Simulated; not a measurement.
# Pd/1 ML Cr on Pd(111), fcc site, 2 substrate layers: parallel and opposed starts

A self-consistent run ends on one state, which hangs on the start. Several orders of Pd/1 ML Cr on Pd(111), fcc site, 2 substrate layers are therefore started and their energies compared.

Program: an electronic-structure code. Level of theory: PBE; plane-wave spin-polarised DFT, collinear, PAW, relaxation of atoms; PAW set soft_1. Results are calculated unless marked as measured.

Report form: the programs' logs are mostly left out.

In doubt: couplings from runs with rigid moments are approximate, which bears on exchange couplings and what follows from them.

## 1. The starting structure

The cell holds 4 atoms: 3 Pd and 1 Cr. Its edges and angles: a = 2.753 Å, b = 2.753 Å, c = 20.505 Å, α = 90.0°, β = 90.0°, γ = 120.0°. pseudomorphic film on a typed substrate lattice, hard-sphere layer spacings, unrelaxed, 14 A of vacuum. Vacuum lies along c.

## 2. A first, coarse relaxation

The atoms that the input leaves free are moved downhill until their forces fall under the threshold; the cell stays fixed.

input.yaml

```yaml
crystal:
  lattice:
    - [2.752767, 0.0, 0.0]
    - [-1.376383, 2.383966, 0.0]
    - [0.0, 0.0, 20.504602]
  atoms:
    - { symbol: Pd, position: [0.0, 0.0, 0.341387] }
    - { symbol: Pd, position: [0.666667, 0.333333, 0.451002] }
    - { symbol: Cr, position: [0.333333, 0.666667, 0.554808], spin: 2.5 }
    - { symbol: Pd, position: [0.0, 0.0, 0.658613] }
magnetization:
  spin_polarized: true
kpoints:
  mp_grid: { grid: [10, 10, 1] }
hamiltonian:
  xc: pbe
  pseudopotentials: { kind: paw, paw: { folder: soft_1 } }
scf:
  occupations: { method: fermi_dirac, width: 0.15 }
  lower_state_search: "off"
relax:
  adjacent_minimum: "off"
  f_tol: 0.05
  max_steps: 40
```

Started as:

```sh
> dft run input.yaml --threads 4 --pin off --max-ram 8192MiB --backend cpu --events-out ev --progress --plain --runs-dir out
```

It took 15 s on 4 threads of Intel Xeon Platinum 8488C (Sapphire Rapids), shared host; peak memory 0.56 GiB; 35 s of CPU time.

Relaxation path:

```
step  energy less that of the first step (eV)  largest force component (eV/Å)
   1                                   0.0000                          0.9356
   2                                  -0.0452                          0.1915
   3                                  -0.0497                          0.0461
```

The run keeps the 6 symmetry operations that it works with, so distortions that break them were not tested.

The atoms that moved most (Å):

```
atom     dx     dy      dz  length
 Pd2  0.000  0.000   0.074   0.074
 Pd4  0.000  0.000  -0.054   0.054
 Pd1  0.000  0.000  -0.019   0.019
```

Final coordinates:

```xyz
4
Lattice="2.7528 0.0000 0.0000 -1.3764 2.3840 0.0000 0.0000 0.0000 20.5046" Properties=species:S:1:pos:R:3
Pd    0.0000    0.0000    6.9815
Pd    1.3764    0.7947    9.3220
Cr    0.0000    1.5893   11.3740
Pd    0.0000    0.0000   13.4509
```

The relaxation ends 12 meV an atom lower, with a largest force component of 0.046 eV/Å.

## 3. Relaxing the structure

Starting from the last geometry, the atoms are relaxed further.

input.yaml, the sections that differ from step 2:

```yaml
crystal:
  lattice:
    - [2.75276691, -2.9e-07, 0.0]
    - [-1.37638321, 2.38396622, 0.0]
    - [0.0, 0.0, 20.504602]
  atoms:
    - { symbol: Pd, position: [0.0, 0.0, 0.3404845] }
    - { symbol: Pd, position: [0.66666667, 0.33333333, 0.45462913] }
    - { symbol: Cr, position: [0.33333333, 0.66666667, 0.55470383], spin: 2.5 }
    - { symbol: Pd, position: [0.0, 0.0, 0.65599254] }
kpoints:
  mp_grid: { grid: [14, 14, 1] }
relax:
  adjacent_minimum: "off"
  f_tol: 0.01
  max_steps: 60
# magnetization, hamiltonian, scf: as in step 2
```

Run time: 21 s. Hardware: 4 threads; peak memory 0.63 GiB.

The steps of the relaxation:

```
step  energy less that of the first step (eV)  largest force component (eV/Å)
   1                                   0.0000                          0.0390
   2                                  -0.0002                          0.0307
   3                                  -0.0003                          0.0012
```

Forces are held to the 6 operations that the run works with; a distortion that breaks them can't arise in this run.

Final coordinates:

```xyz
4
Lattice="2.7528 0.0000 0.0000 -1.3764 2.3840 0.0000 0.0000 0.0000 20.5046" Properties=species:S:1:pos:R:3
Pd    0.0000    0.0000    6.9732
Pd    1.3764    0.7947    9.3210
Cr    0.0000    1.5893   11.3757
Pd    0.0000    0.0000   13.4584
```

## 4. Start 1: ferro +

The density is converged from the given moments; the state reached depends on that start.

All moments start parallel, the simplest order.

input.yaml, the sections that differ from step 3:

```yaml
crystal:
  lattice:
    - [2.75276691, -2.9e-07, 0.0]
    - [-1.37638321, 2.38396622, 0.0]
    - [0.0, 0.0, 20.504602]
  atoms:
    - { symbol: Pd, position: [0.0, 0.0, 0.34007742] }
    - { symbol: Pd, position: [0.66666667, 0.33333333, 0.45458306] }
    - { symbol: Cr, position: [0.33333333, 0.66666667, 0.55478882], spin: 2.5 }
    - { symbol: Pd, position: [0.0, 0.0, 0.65636071] }
checkpoint:
  write: ground.run
  compress: false
  write_wavefunctions: false
  write_every: 100000
# magnetization, kpoints, hamiltonian, scf: as in step 3
# relax: removed
```

Run time: 11 s. Hardware: 4 threads; peak memory 0.58 GiB; 43 s of CPU time.

Site moment by atom:

```
atom  site moment (μB)
 Pd1             -0.05
 Pd2              0.04
 Cr3              1.25
 Pd4              0.09
```

The run ends ferromagnetic, with moments up to 1.25 μB.

## 5. Order 2, typed as antiferro q=(0,1/2,0) +−

Wavevectors q are in fractions of the reciprocal vectors of the first cell as typed.

Opposed moments come next; the k mesh has the same density, so that energies compare.

This order needs a doubled cell of 8 atoms.

input.yaml, the sections that differ from step 4:

```yaml
crystal:
  lattice:
    - [2.75276691, -2.9e-07, 0.0]
    - [-2.75276642, 4.76793244, 0.0]
    - [0.0, 0.0, 20.504602]
  atoms:
    - { symbol: Pd, position: [0.0, 0.0, 0.34007742] }
    - { symbol: Pd, position: [0.0, 0.5, 0.34007742] }
    - { symbol: Pd, position: [0.66666667, 0.166666665, 0.45458306] }
    - { symbol: Pd, position: [0.66666667, 0.666666665, 0.45458306] }
    - { symbol: Cr, position: [0.33333333, 0.333333335, 0.55478882], spin: 2.5 }
    - { symbol: Cr, position: [0.33333333, 0.833333335, 0.55478882], spin: -2.5 }
    - { symbol: Pd, position: [0.0, 0.0, 0.65636071] }
    - { symbol: Pd, position: [0.0, 0.5, 0.65636071] }
kpoints:
  mp_grid: { grid: [14, 7, 1] }
# magnetization, hamiltonian, scf, checkpoint: as in step 4
```

Run time: 14 s. Hardware: 4 threads; peak memory 1.3 GiB.

Site moment by atom:

```
atom  site moment (μB)
 Pd1             -0.07
 Pd2              0.07
 Pd3              0.00
 Pd4              0.00
 Cr5              2.54
 Cr6             -2.54
 Pd7             -0.04
 Pd8              0.04
```

The run ends antiferromagnetic, with moments up to 2.54 μB, 59.7 meV an atom below the first run in free energy.

## 6. Energies of the orders

Lowest of the starts tried; no proof of the ground state. Ranking, by row:

```
             typed order        final state  order kept  energy over the lowest (meV an atom)  energy (meV a magnetic atom)  largest moment (μB)  net moment (μB a cell)  atoms
antiferro q=(0,1/2,0) +-  antiferromagnetic         yes                                     0                             0                2.544                       0      8
                 ferro +      ferromagnetic         yes                                 59.74                         238.9                1.252                    1.45      4
```

## 7. Results

* lowest state found: antiferromagnetic (typed antiferro q=(0,1/2,0) +−)
* largest site moment in that state: 2.54 μB
* net moment a cell in that state: 0 μB
* next state: ferromagnetic, 239 meV a magnetic atom higher

In words: Of the runs that finished, the antiferromagnetic state from the start «antiferro q=(0,1/2,0) +−» lies lowest, with moments up to 2.54 μB, 239 meV a magnetic atom below the next, a ferromagnetic state. A coupling run on the lowest state with moments reads a negative rotation (-30 meV a cell at q = (0.27, -0.27, 0.00) of its cell, a point of a coarse mesh), so another order, collinear or not, may lie lower; for orders in the ranking the self-consistent energies outweigh this reading.

**Limits.** Only free energies at a smearing of 0.15 eV are compared; with states at the Fermi level the differences shift at zero width. Only the starts of this study were tried, which is no proof of the ground state: further patterns and wavevectors are not in the ranking. The program's own search for lower states was off in the run that this rests on.

[Logs and program files are shortened in this print: banners, set-up blocks, solver, clock and traceback lines can be left out without a mark of their own.]

[Logs are printed without paths, hosts, clocks, repeated set-up lines and the standing remarks that a program may print on its own settings, such as how far it seeks lower states.]

[Hosts, paths, dates, database ids (printed as entryN), source tags and the programs' standing remarks are cut or masked in the printed files.]

[Where a cell is said to come from a database of computed structures, the database is the Materials Project.]
